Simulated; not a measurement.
# N_i (4-fold void) in AlN (F-43m), charge 0, part 2 of 3

How does the lattice of AlN (F-43m) respond to N_i (4-fold void) at charge 0, and which states lie at the filling edge? The model is a cell of 54 host atoms with 1 N put in.

Plane-wave PAW DFT, r2SCAN, HSE06 and PBE0; relaxation and single points of a defect supercell.

So far: The starting structure; Relaxation, r2SCAN.

## (3) Geometry, HSE06

Level of this step: plane-wave PAW DFT, HSE06; relaxation of all atoms of a supercell; PAW set soft_1.

A change of functional changes the forces, most of all where a carrier localises, so the structure is relaxed again under HSE06.

Contents of q0_M1.hrelax/input.yaml:

```yaml
crystal:
  checkpoint: "../q0_M1.relax.run"
  host: checkpoint
basis:
  ecutwfc: 420
  xc_grid: 2
hamiltonian:
  xc: hse06
  pseudopotentials: { kind: paw, paw: { folder: soft_1 } }
kpoints:
  mp_grid: { grid: [1, 1, 1], shift: [0.25, 0.25, 0.25] }
magnetization:
  spin_polarized: true
  initial_magnetization: 1
  spin_locking: { lock_magnetization: hard }
scf:
  occupations: { method: fixed }
  max_iter: 60
output:
  forces: true
  charged_corrections:
    epsilon: 4.64
    static_epsilon: 8.51
    defect_position: [0.25, 0.916667, 0.25]
relax:
  f_tol: 0.03
  max_steps: 40
  escape_saddle: false
checkpoint:
  write: "../q0_M1.hrelax.run"
  compress: false
  write_wavefunctions: true
  write_every: 100000
```

On the command line:

```
> dft run input.yaml --threads 8 --pin off --max-ram 18841MiB --backend cpu --events-out ev --progress --plain --runs-dir out
```

Numbers of over 12 decimals in the logs are rounded to 6 here.

Output:

```text
[...]
Warning: kpoints.mp_grid.shift: disabling space-group detection — at a shift other than 0 and half a step a hybrid functional's run that is held to the crystal's symmetry can end above its lowest state, and by default nothing tells of it, so the full k-mesh [...]
crystal.checkpoint: the structure is that of <dir>, a `relax` run, at its step 8: its result, under r2scan at a charge of 0 e; 55 atoms read, 7 with a starting moment; this deck's functional is hse06; [...]
exact exchange: scf.exx.singularity resolves to wigner_seitz, which cuts the screened interaction at the faces of the exchange supercell's Wigner-Seitz cell, so that each pair interacts once, at the shortest of its separations (the periodic images that this [...]
[...]
davidson cushion auto → on  (no smearing: the cushion is to keep the highest requested band from converging to the state above it; pin scf.eigensolver.cushion to override)
Crystal: 55 atoms, lattice volume = 563.102 Å³
Basis set: ecut = 420 eV, 10969 PW (Γ), exchange–correlation on 128×128×128 points (8 copies of the dense FFT grid, shifted against one another)
Bands: 166, of which v1, the nominal top of the filled ones, is band 111 counted from 1 (110 counted from 0)
Symmetry: 1 space group operations
k-points: 1
[...]
Starting moments: Σ|m| = 1.62567 μB on 7 of 55 sites
[...]
SCF iter  17: F=-25327.271105 eV  HF=-25327.271105 eV  |F-HF|=2.95e-8  |Δ(HF+E_count)|=   1.86e-9  Δρ=1.55e-6 (↑1.00e-6 ↓1.55e-6)  dr2=3.73e-8  dr2_m=3.03e-9  M=1.000 μB ∫|m|=2.464 μB  ethr=5.57e-11  ⟨swp⟩=4.0  Hψ=989  notcnv=0
SCF 1 converged in 17 iterations: F = -25327.271105 eV  dr2 = 3.73e-8
[...]
Starting moments: Σ|m| = 1.62567 μB on 7 of 55 sites; this step starts from the density that it was given
[...]
Exchange kernel: α = 0.2500, screened, ω = 0.2079 Å⁻¹, Wigner–Seitz truncation, v(0) = 812.2802 eV·Å³, q-mesh 1×1×1, nearest image of the exchange supercell L = 9.27 Å, pair-density grid 40×40×40, without the augmentation charges, whose exchange is taken in [...]
Frozen-core exchange: fock
[...]
SCF iter   7: F=-25339.267298 eV  HF=-25339.267307 eV  |F-HF|=9.07e-6  |Δ(HF+E_count)|=   9.00e-7  Δρ=4.13e-5 (↑4.13e-5 ↓3.05e-5)  dr2=1.36e-5  dr2_m=4.41e-6  M=1.000 μB ∫|m|=2.625 μB  ethr=2.30e-8  ⟨swp⟩=5.0  Hψ=903  notcnv=0
SCF 2 stopped early in 7 iterations: F = -25339.267298 eV  dr2 = 1.36e-5
  Residual-converged pass: ⟨swp⟩=3.0  Hψ=842  notcnv=0  max |occ|·‖R‖ = 2.5e-6 eV (tolerance 6.7e-6 eV)  dr2=1.38e-5  dr2_m=4.44e-6  dr2_onsite=9.75e-7  max |Δocc| = 0.0e0
hybrid outer 1: dexx = +1.048e-1 eV, tail = 6.93e-5 eV
SCF iter   1: F=—  HF=-25339.266824 eV  |F-HF|=—  |Δ(HF+E_count)|=         —  Δρ=2.60e-5 (↑2.60e-5 ↓1.98e-5)  dr2=9.27e-6  dr2_m=1.27e-6  M=1.000 μB ∫|m|=2.626 μB  β_m=0.30  ethr=1.57e-7  ⟨swp⟩=3.0  Hψ=757  notcnv=0
[...]
SCF iter   8: F=-25339.266826 eV  HF=-25339.266826 eV  |F-HF|=2.30e-8  |Δ(HF+E_count)|=   5.50e-9  Δρ=1.66e-6 (↑1.66e-6 ↓1.26e-6)  dr2=3.09e-8  dr2_m=4.87e-9  M=1.000 μB ∫|m|=2.626 μB  ethr=3.91e-11  ⟨swp⟩=5.0  Hψ=987  notcnv=0
SCF 3 converged in 8 iterations: F = -25339.266826 eV  dr2 = 3.09e-8
[...]
hybrid outer 2: dexx = +9.717e-6 eV, tail = 8.73e-8 eV, Δε = 1.43e-3 eV (about 1.05e-4 eV left of the loop's levels), ΔF = 5.34e-3 eV/Å (tail 8.25e-4)
this state was not tested for a lower state beside it, because the functional holds exact exchange (a hybrid, or Hartree-Fock), whose exchange loop this test does not read (fock_operator); [...]
relax step   1: F+E_penalty+E_count = -25339.26682586 eV  Δ(F+E_penalty+E_count) = +0.000e0 eV  max|allowed force component| = 1.882e-1 eV/Å  Δτ_max = 0.0000 Å  (32 SCF iters, accepted)
[...]
relax step   2: F+E_penalty+E_count = -25339.27321184 eV  Δ(F+E_penalty+E_count) = -6.386e-3 eV  max|allowed force component| = 8.896e-2 eV/Å  Δτ_max = 0.0058 Å  (8 SCF iters, dr2 threshold 2.21e-6 eV, accepted)
relax step   3: F+E_penalty+E_count = -25339.27520576 eV  Δ(F+E_penalty+E_count) = -1.994e-3 eV  max|allowed force component| = 4.858e-2 eV/Å  Δτ_max = 0.0059 Å  (10 SCF iters, accepted)
relax step   4: F+E_penalty+E_count = -25339.27546556 eV  Δ(F+E_penalty+E_count) = -2.598e-4 eV  max|allowed force component| = 3.992e-2 eV/Å  Δτ_max = 0.0034 Å  (10 SCF iters, accepted)
[...]
relax step   5: F+E_penalty+E_count = -25339.27618948 eV  Δ(F+E_penalty+E_count) = -7.239e-4 eV  max|allowed force component| = 2.157e-2 eV/Å  Δτ_max = 0.0153 Å  (17 SCF iters, accepted)
hybrid SCF converged: 3 outer / 17 inner (+0 warm-up), last move |dexx| = 4.08e-8 eV, tail = 5.81e-9 eV
Magnetization: 1.0000 μB (111.0000 up, 110.0000 down)
Absolute magnetization: 2.6155 μB (∫|ρ↑−ρ↓|, with the PAW one-centre terms)
[...]
Per-site moments (μB) at R_I (Å): [(-0.00194984, 0.768786), (-0.181040, 0.765241), (0.00100491, 0.776563), [... 52 left out ...]
Free energy (F): -25339.276189 eV
[...]
Internal energy: -25339.276189 eV  (E = F + TS)
E sigma→0 (E₀):  -25339.276189 eV
Fermi energy:    6.935868 (↑ 6.929171, ↓ 6.935868) eV
[...]
--- Forces (eV/Å), atoms counted from 1 ---
  atom   1  Al    -0.00405416    -0.00953003    -0.00392902
  atom   2  N     -0.00198123    -0.00614177    -0.00205581
  atom   3  Al    -0.02157527     0.00450583     0.00308800
  atom   4  N      0.00532523    -0.00275139    -0.00170553
  [... 11 atoms left out ...]
  atom  16  N     -0.00211071    -0.00191652    -0.00214131
  [... 2 atoms left out ...]
  atom  19  Al     0.00295033     0.00361198    -0.02101529
  [... 1 atom left out ...]
  atom  21  Al     0.00204313     0.00931975     0.00237104
  [... 10 atoms left out ...]
  atom  32  N     -0.00198761    -0.00187536    -0.00209096
  atom  33  Al     0.00747814    -0.01940563     0.00656547
  atom  34  N     -0.00245643    -0.00052601    -0.00233147
  [... 20 atoms left out ...]
  atom  55  N      0.00746754     0.01450644     0.00846536
  max |Σ_I F_I| component: 3.66e-5 eV/Å
--- Band table (eV) ---
[...]
guard bands above this table: 16 of the run's 166 bands. The solve was not asked for them (output.publish_guard_bands: true or output.eigenvalues: true publishes all)
--- Relaxed structure (5 steps of the walk, 5 accepted, 0 SCFs on fresh bases) ---
  F+E_penalty+E_count = -25339.27618948 eV   max|allowed force component| = 2.157e-2 eV/Å
  atoms:
    - { symbol: Al, position: [-0.001061, -0.000613, -0.002265], spin: 0.0 }
    - { symbol: N, position: [0.075579, 0.092095, 0.074385], spin: -0.160645 }
    - { symbol: Al, position: [-0.001381, -0.000733, 0.333155], spin: 0.0 }
    - { symbol: N, position: [0.074936, 0.092433, 0.424557], spin: 0.236547 }
    [... 11 atoms left out ...]
    - { symbol: N, position: [0.076630, 0.742261, 0.423694], spin: 0.177410 }
    [... 2 atoms left out ...]
    - { symbol: Al, position: [0.334345, -0.000775, -0.002486], spin: 0.0 }
    [... 1 atom left out ...]
    - { symbol: Al, position: [0.336131, 0.000900, 0.334903], spin: 0.0 }
    [... 10 atoms left out ...]
    - { symbol: N, position: [0.424899, 0.742259, 0.075433], spin: 0.177410 }
    - { symbol: Al, position: [0.333228, 0.666949, 0.331993], spin: 0.0 }
    - { symbol: N, position: [0.425528, 0.741231, 0.424318], spin: -0.152190 }
    [... 20 atoms left out ...]
    - { symbol: N, position: [0.250631, 0.925774, 0.249625], spin: 0.484921 }
```

Run time: 6.5 min. Hardware: 8 threads of Arm Neoverse V1, shared host; peak memory 2.2 GiB; 48 min of CPU time.

Step by step:

| step | energy less that of the first step (eV) | largest force component (eV/Å) |
| --- | --- | --- |
| 1 | 0.0000 | 0.1882 |
| 2 | -0.0064 | 0.0890 |
| 3 | -0.0084 | 0.0486 |
| 4 | -0.0086 | 0.0399 |
| 5 | -0.0094 | 0.0216 |

The atoms that moved most (Å):

| atom | dx | dy | dz | length |
| --- | --- | --- | --- | --- |
| N55 | 0.018 | 0.004 | 0.019 | 0.027 |
| Al21 | 0.010 | 0.012 | 0.010 | 0.019 |
| N2 | -0.001 | 0.010 | -0.001 | 0.010 |
| N34 | 0.000 | -0.010 | 0.000 | 0.010 |
| N22 | 0.005 | 0.005 | 0.005 | 0.008 |
| N16 | -0.001 | 0.000 | 0.008 | 0.008 |
| N32 | 0.008 | -0.001 | -0.001 | 0.008 |
| Al19 | -0.007 | -0.004 | 0.001 | 0.008 |

The largest force component ends at 0.0216 eV/Å, within the tolerance of 0.03 eV/Å. The energy fell by 0.01 eV.

Neighbours of N55 at the end:

| atom | distance (Å) |
| --- | --- |
| Al21 | 1.862 |
| Al3 | 1.910 |
| Al19 | 1.911 |
| Al33 | 1.960 |
| N4 | 2.240 |
| N20 | 2.241 |
| N34 | 2.293 |
| N2 | 2.297 |
| N16 | 2.344 |
| N32 | 2.345 |

## (4) Single point on the relaxed structure

Defect states can disperse in a cell of this size, so the energy is taken again at a 2×2×2 shifted mesh, on the relaxed structure. This run also reports how far each state near the gap is spread, and the spin density at the nuclei.

The sampling is now a 2×2×2 shifted mesh.

Contents of q0_M1.hyb/input.yaml:

```yaml
crystal:
  checkpoint: "../q0_M1.hrelax.run"
  host: checkpoint
basis:
  ecutwfc: 420
  xc_grid: 2
hamiltonian:
  xc: hse06
  pseudopotentials: { kind: paw, paw: { folder: soft_1 } }
kpoints:
  mp_grid: { grid: [2, 2, 2], shift: [0.5, 0.5, 0.5] }
magnetization:
  spin_polarized: true
  initial_magnetization: 1
  spin_locking: { lock_magnetization: hard }
scf:
  occupations: { method: fixed }
  max_iter: 60
output:
  forces: true
  charged_corrections:
    epsilon: 4.64
    static_epsilon: 8.51
    defect_position: [0.25, 0.916667, 0.25]
  eigenvalues: true
  eigenstates: { localisation: true }
  populations: true
  efg: {}
  write_density: true
  write_potential: true
  volumetric_format: npy
checkpoint:
  read: "../q0_M1.hrelax.run"
  write: "../q0_M1.hyb.run"
  compress: false
  write_wavefunctions: false
  write_every: 100000
```

Output:

```text
[...]
Warning: checkpoint.read: spin seed differs: saved <digest>, current <digest>; [...]
[...]
Crystal: 55 atoms, lattice volume = 563.102 Å³
Basis set: ecut = 420 eV, 10969 PW (Γ), exchange–correlation on 128×128×128 points (8 copies of the dense FFT grid, shifted against one another)
Bands: 166, of which v1, the nominal top of the filled ones, is band 111 counted from 1 (110 counted from 0)
Symmetry: 1 space group operations
[...]
k-points: 4 of 8 (time reversal used)
[...]
Stability of the state it starts from, as read at its close in the collinear treatment: not read, because the functional holds exact exchange (a hybrid, or Hartree-Fock), whose exchange loop this test does not read (fock_operator); its run was given moments
[...]
Frozen-core exchange: fock
[...]
atom  33  Al V_zz =    -1.927861   η = 0.2649   by run symmetry: allowed
[...]
atom  34  N  V_zz =    +1.536846   η = 0.4697   by run symmetry: allowed
[...]
atom  55  N  V_zz =    -2.646339   η = 0.9185   by run symmetry: allowed
[...]
--- Band table (eV; the first three rows and the last of 8) ---
[...]
[... further k-points left out ...]
--- Löwdin populations: 55 sites ---
  site symbol       q [e]    m [muB]
     0     Al      1.9069    -0.0026
     1      N      5.9516    -0.2345
     2     Al      1.8955    -0.0106
     3      N      5.9347     0.2745
  [... 11 atoms left out ...]
    15      N      5.9793     0.1718
  [... 2 atoms left out ...]
    18     Al      1.8956    -0.0106
  [... 1 atom left out ...]
    20     Al      1.8934    -0.0136
  [... 10 atoms left out ...]
    31      N      5.9798     0.1708
    32     Al      1.8964    -0.0079
    33      N      5.9482    -0.2395
  [... 20 atoms left out ...]
    54      N      5.4842     0.5648
  spilling = 0.008000 (of n_electrons = 221.000000)
[key lines of the parts left out:]
Magnetization: 1.0000 μB (111.0000 up, 110.0000 down)
Free energy (F): -25341.457555 eV
Fermi energy:    7.020021 (↑ 6.945487, ↓ 7.020021) eV
```

Wall time 7.8 min (8 threads); peak memory 8.1 GiB.

In the SCF lines HF is the Harris–Foulkes energy and dr2 the Hartree energy of the density residual, in eV; the loop may stop once dr2 is under the threshold and the program's other checks hold. Hψ counts applications of the Hamiltonian.

Under HSE06 at a 2×2×2 shifted mesh the largest force component on this structure is 0.16 eV/Å, so it isn't at rest in these settings.

From eigenstates.tsv, first k-point; energies on the run's zero. The participation number counts the atoms that a state is spread over, of 55; bands count from 0.

| spin | band | energy (eV) | occupation | participation | largest share on | share |
| --- | --- | --- | --- | --- | --- | --- |
| down | 104 | 5.839 | 1.00 | 28.3 | N48 | 0.08 |
| down | 105 | 5.860 | 1.00 | 32.6 | N28 | 0.05 |
| down | 106 | 5.960 | 1.00 | 21.5 | N20 | 0.08 |
| down | 107 | 6.075 | 1.00 | 31.1 | N28 | 0.06 |
| down | 108 | 6.109 | 1.00 | 30.9 | N16 | 0.06 |
| down | 109 | 6.894 | 1.00 | 5.1 | N55 | 0.33 |
| down | 110 | 9.252 | 0.00 | 4.9 | N55 | 0.41 |
| down | 111 | 9.370 | 0.00 | 5.1 | N55 | 0.40 |
| down | 112 | 12.002 | 0.00 | 49.9 | Al1 | 0.03 |
| down | 113 | 12.037 | 0.00 | 47.0 | Al13 | 0.04 |
| down | 114 | 12.047 | 0.00 | 49.9 | Al13 | 0.03 |
| up | 105 | 5.837 | 1.00 | 28.3 | N2 | 0.08 |
| up | 106 | 5.897 | 1.00 | 18.3 | N34 | 0.14 |
| up | 107 | 6.046 | 1.00 | 29.1 | N24 | 0.06 |
| up | 108 | 6.075 | 1.00 | 32.1 | N28 | 0.05 |
| up | 109 | 6.687 | 1.00 | 7.0 | N55 | 0.31 |
| up | 110 | 6.882 | 1.00 | 7.3 | N55 | 0.29 |
| up | 111 | 9.013 | 0.00 | 4.5 | N55 | 0.39 |
| up | 112 | 11.987 | 0.00 | 50.1 | Al13 | 0.03 |
| up | 113 | 12.014 | 0.00 | 47.8 | Al5 | 0.03 |
| up | 114 | 12.034 | 0.00 | 49.2 | Al13 | 0.03 |
| up | 115 | 12.302 | 0.00 | 53.1 | N48 | 0.03 |

Under HSE06 at the first k-point of a 2×2×2 shifted mesh, the highest filled state is spin down, spread over 5 of 55 atoms, and the lowest empty one, 2.12 eV above it, is spin up, spread over 5 of 55 atoms.

Valence electrons by atom (Löwdin), nearest atoms first, with the excess over far atoms of the same element, which can also hold differences between inequivalent host sites (the log counts sites from 0):

| atom | distance from the centre (Å) | electrons | excess |
| --- | --- | --- | --- |
| N55 | 0.09 | 5.484 | -0.548 |
| Al33 | 1.89 | 1.896 | -0.004 |
| Al3 | 1.90 | 1.896 | -0.005 |
| Al19 | 1.91 | 1.896 | -0.005 |
| Al21 | 1.93 | 1.893 | -0.007 |
| N16 | 2.28 | 5.979 | -0.053 |
| N32 | 2.29 | 5.980 | -0.052 |
| N34 | 2.29 | 5.948 | -0.084 |

The largest moments in the atoms' spheres: N55 0.44, N4 0.21, N20 0.21, N34 -0.18, N2 -0.18, N16 0.13 μB.

Spin density in the ac plane at fractional y = 0.917, through the centre, with atoms of N within 0.45 Å of it.

Ten even steps from '0' (-2.67 × 1e-1 e/Å³) to '9' (8.17 × 1e-1 e/Å³), each cell a mean:
```
22222222222222222222222222
22222222222222222222222222
22222222222222222222222222
22222222222222222222222222
22222222222222222222222222
22222222222222222222222222
22222222222222222222222222
22222222222222222222222222
22222222222222222222222222
22222222222222222222222222
22222222222222222222222222
22222222222222222222222222
22222222222222222222222222
22222222222222222222222222
22222222222222222222222222
22223422222222222222222222
22224840122222222222222222
22223660122222222222222222
22222239632222222222222222
22222225632222222222222222
22222222332222222222222222
22222222222222222222222222
22222222222222222222222222
22222222222222222222222222
```
Columns run along a (9.3 Å), rows up along c (9.3 Å). Atoms in or near the plane, at fractional coordinates: N at (0.25, 0.25).

Electrostatic potential energy in the ac plane at fractional y = 0.917, through the centre, with atoms of N within 0.45 Å of it. With pseudopotentials it is smooth inside the atoms' cores, unlike the true potential.

Values in eV, 13 rows by 16 columns, each cell a mean:
```
 0 -2  5  9  8  2 -3  2  8  9  5 -2 -1  7  9  6
 9  9 10 10  9  9  9  9 10  9  9  9  9  9  9  9
 3  9 11 10  4  3  8 11 11  6  2  6 11 11  8  2
-6 -1  9 10  1 -7 -4  6 10  5 -6 -6  3 10  8 -4
-4 -5  5  9  7 -2 -6  1  9  8  1 -5 -2  7  9  4
 8  7  8  9  9  8  7  8  9  9  9  8  7  9  9  9
 7 10 11 10  6  6  9 11 11  8  6  9 11 11  9  6
-5  3 10  9  1 -6 -1  8 10  5 -5 -3  6 11  8 -3
-6 -5  3 -1  0 -4 -7  1  9  7 -2 -6 -3  8  9  1
 4  3  4 -7 -7 -1  3  5  8  9  8  3  3  8  9  8
 9 10 11  5 -4  0 10 11 10  9  8 10 11 11  9  8
-1  7 11  9  2 -2  4 10 11  6 -2  1  9 11  8 -1
-6 -4  7  9  2 -6 -6  4 10  6 -5 -6 -1  9  8 -2
```
Columns run along a (9.3 Å; values clipped at the 3rd and 97th percentile), rows up along c (9.3 Å). Atoms in or near the plane, at fractional coordinates: N at (0.25, 0.25).

(Part 2 of 3 ends here.)

[Logs are printed without paths, hosts, clocks, repeated set-up lines and the standing remarks that a program may print on its own settings, such as how far it seeks lower states.]

[Hosts, paths, dates, database ids (printed as entryN), source tags and the programs' standing remarks are cut or masked in the printed files.]

[A defect's name tells the site on which it was built; relaxed atoms can leave that site.]

[For some hosts the program warned that the k-mesh of the response run may be too coarse for force constants and the static dielectric constant; such warnings are not shown here.]
